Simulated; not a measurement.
# k-point convergence of GW for Zr2CO2 (MXene monolayer)

How dense a mesh does GW need for Zr2CO2 (MXene monolayer), and how does the time grow?

Program: an electronic-structure code. Level of theory: G0W0 on PBE, plane waves, PAW; PAW set soft_1. Results are calculated unless marked as measured.

Report form: the programs' logs are mostly left out.

**1. The structure**

The cell holds 5 atoms: 1 C, 2 Zr and 2 O. Its edges and angles: a = 3.307 Å, b = 3.307 Å, c = 32.500 Å, α = 90.0°, β = 90.0°, γ = 120.0°. It derives from C1O2Zr2. Vacuum lies along c.

The structure was relaxed with PBE. The runs that relaxed it are not among those shown. The Coulomb interaction is cut off across the vacuum.

**2. The 3×3×1 mesh**

G0W0 replaces the xc potential by the self-energy, built once from these orbitals. Only a window of levels is corrected, while the sums run over the empty bands that the input names. This step takes PAW set soft_1 files.

The input, input.yaml:

```yaml
crystal:
  lattice:
    - [3.3074556946, 0.0, 0.0]
    - [-1.6537278473, 2.8643406534, 0.0]
    - [0.0, 0.0, 32.5]
  atoms:
    - { symbol: C, position: [0.0, 0.0, 0.5] }
    - { symbol: Zr, position: [0.3333333333, 0.6666666667, 0.5430209187] }
    - { symbol: Zr, position: [0.6666666667, 0.3333333333, 0.4569790813] }
    - { symbol: O, position: [0.6666666667, 0.3333333333, 0.5712810253] }
    - { symbol: O, position: [0.3333333333, 0.6666666667, 0.4287189747] }
  periodic: [true, true, false]
kpoints:
  mp_grid: { grid: [3, 3, 1] }
hamiltonian:
  xc: pbe
  pseudopotentials: { kind: paw, paw: { folder: soft_1 } }
scf:
  occupations: { method: fixed }
gw:
  n_empty_bands: 211
  ecut_chi: 45.0
  qp_bands: [v2, c2]
  qp_kpoints: band_edges
  screening: { model: contour_deformation }
```

Started as:

```sh
dft run input.yaml --threads 3 --pin off --max-ram 92160MiB --backend cuda --events-out ev --progress --plain --runs-dir out --devices 1 --max-vram 13GiB
```

It took 5.8 s on 1 × NVIDIA H100 80GB HBM3 (shared by 6 runs) with 3 threads of AMD EPYC 7R13 (Zen 3), shared host; peak memory 1.2 GiB; 7.1 s of CPU time.

Numbers from this step:

```
bands summed                                 : 231
plane waves in the screening matrix          : 197
q-points in the mesh                         : 9
G0W0 gap on the mesh                         : 1.436 eV
k of the valence top                         : 0, 0, 0
k of the conduction bottom                   : 0, 0.3333, 0
starting gap on the mesh                     : 1.063 eV
Z at the valence top                         : 0.7045
Z at the conduction bottom                   : 0.7146
least direct G0W0 gap on the computed points : 2.340 eV
```

The gap on the mesh goes from 1.06 eV to 1.44 eV, a correction of +0.37 eV. Between the two edge states, bare exchange in place of the xc potential would open the gap by 6.89 eV, and correlation takes back 6.51 eV.

**3. The 6×6×1 mesh**

A second mesh at equal bands and cutoff isolates the sampling error.

input.yaml: that of step 2 with these lines changed.

```diff
@@ -13,3 +13,3 @@
 kpoints:
-  mp_grid: { grid: [3, 3, 1] }
+  mp_grid: { grid: [6, 6, 1] }
 hamiltonian:
```

It took 21 s on 1 × NVIDIA H100 80GB HBM3 (shared by 6 runs) with 3 threads; peak memory 1.3 GiB; 32 s of CPU time.

Numbers from this step:

* bands summed: 231
* plane waves in the screening matrix: 197
* q-points in the mesh: 36
* G0W0 gap on the mesh: 1.657 eV
* k of the valence top: 0, 0, 0
* k of the conduction bottom: 0, -0.5, 0
* starting gap on the mesh: 0.9579 eV
* Z at the valence top: 0.7296
* Z at the conduction bottom: 0.7383
* least direct G0W0 gap on the computed points: 2.696 eV

Against the run with 3×3×1 mesh, 211 empty bands, screening to 45 eV, PAW set soft_1 files, the gap moves by +0.22 eV, while the start moved by −0.10 eV. A band edge is found at another k point on this mesh.

**4. The 9×9×1 mesh**

input.yaml: that of step 3 with these lines changed.

```diff
@@ -13,3 +13,3 @@
 kpoints:
-  mp_grid: { grid: [6, 6, 1] }
+  mp_grid: { grid: [9, 9, 1] }
 hamiltonian:
```

Wall time 46 s (1 × NVIDIA H100 80GB HBM3 (shared by 6 runs) with 3 threads); peak memory 1.5 GiB; 74 s of CPU time.

This step gave:

| Quantity | Value |
| --- | --- |
| bands summed | 231 |
| plane waves in the screening matrix | 197 |
| G0W0 gap on the mesh | 1.751 eV |
| k of the valence top | 0, 0, 0 |
| k of the conduction bottom | 0, 0.4444, 0 |
| starting gap on the mesh | 0.9867 eV |
| least direct G0W0 gap on the computed points | 2.759 eV |

Against the run with 6×6×1 mesh, 211 empty bands, screening to 45 eV, PAW set soft_1 files, the gap moves by +0.09 eV, while the start moved by +0.03 eV. A band edge is found at another k point on this mesh.

**5. The 12×12×1 mesh**

input.yaml: that of step 4 with these lines changed.

```diff
@@ -13,3 +13,3 @@
 kpoints:
-  mp_grid: { grid: [9, 9, 1] }
+  mp_grid: { grid: [12, 12, 1] }
 hamiltonian:
```

It took 2.4 min on 1 × NVIDIA H100 80GB HBM3 (shared by 6 runs) with 3 threads; peak memory 1.7 GiB; 4.3 min of CPU time.

Numbers from this step:

```
bands summed                                 : 231
plane waves in the screening matrix          : 197
G0W0 gap on the mesh                         : 1.740 eV
k of the valence top                         : 0, 0, 0
k of the conduction bottom                   : 0, -0.5, 0
starting gap on the mesh                     : 0.9666 eV
least direct G0W0 gap on the computed points : 2.771 eV
```

Against the run with 9×9×1 mesh, 211 empty bands, screening to 45 eV, PAW set soft_1 files, the gap moves by −0.012 eV, while the start moved by −0.02 eV. A band edge is found at another k point on this mesh.

**6. The meshes together**

Times are wall times on 1 × NVIDIA H100 80GB HBM3 (shared by 6 runs) with 3 threads of AMD EPYC 7R13 (Zen 3), shared host, good to a factor of about two.

```csv
mesh,points,irreducible,start (eV),G0W0 (eV),shift (eV),mean of 1 + 4πα/V (set by the cell height),time
3×3×1,9,3,1.063,1.436,+0.374,4.12,5.8 s
6×6×1,36,7,0.958,1.657,+0.699,2.90,21 s
9×9×1,81,12,0.987,1.751,+0.765,2.65,46 s
12×12×1,144,19,0.967,1.740,+0.773,2.60,2.4 min
```

**7. Results**

* 3×3×1: 1.436 eV (shift +0.374)
* 6×6×1: 1.657 eV (shift +0.699)
* 9×9×1: 1.751 eV (shift +0.765)
* 12×12×1: 1.740 eV (shift +0.773)
* settings: PBE start, 211 empty bands, 45 eV

**Reading.** The shift is +0.37 eV on 3×3×1 and +0.77 eV on 12×12×1. On 12×12×1 the edges lie at Γ and (0.000, 0.500, 0.000), on 9×9×1 at Γ and (0.000, 0.444, 0.000), so these two shifts belong to different pairs of states. The mean of 1 + 4πα/V (set by the cell height) ranges from 2.60 to 4.12 and ends at 2.60; the coarsest mesh overstates it. The starting gap changes too, by 0.10 eV, since the meshes hold different points and converge the density differently. From 9 to 144 points the time grows 25-fold. Bands and cutoff are modest here, so the values stand off the basis limit. The many-body steps are scalar-relativistic: spin-orbit coupling is not in them.

[Paths, hosts, dates, memory and timing lines, banners, echoed tables and standing remarks are left out of the program output.]

[Logs are printed without paths, hosts, clocks, repeated set-up lines and the standing remarks that a program may print on its own settings, such as how far it seeks lower states.]

[Runs of the session that timed out or met a known fault of the program may be left out.]

[Cells called generated may have been cut or substituted from an entry of the Crystallography Open Database or the Materials Project.]

[Hosts, paths, dates, database ids (printed as entryN), source tags and the programs' standing remarks are cut or masked in the printed files.]
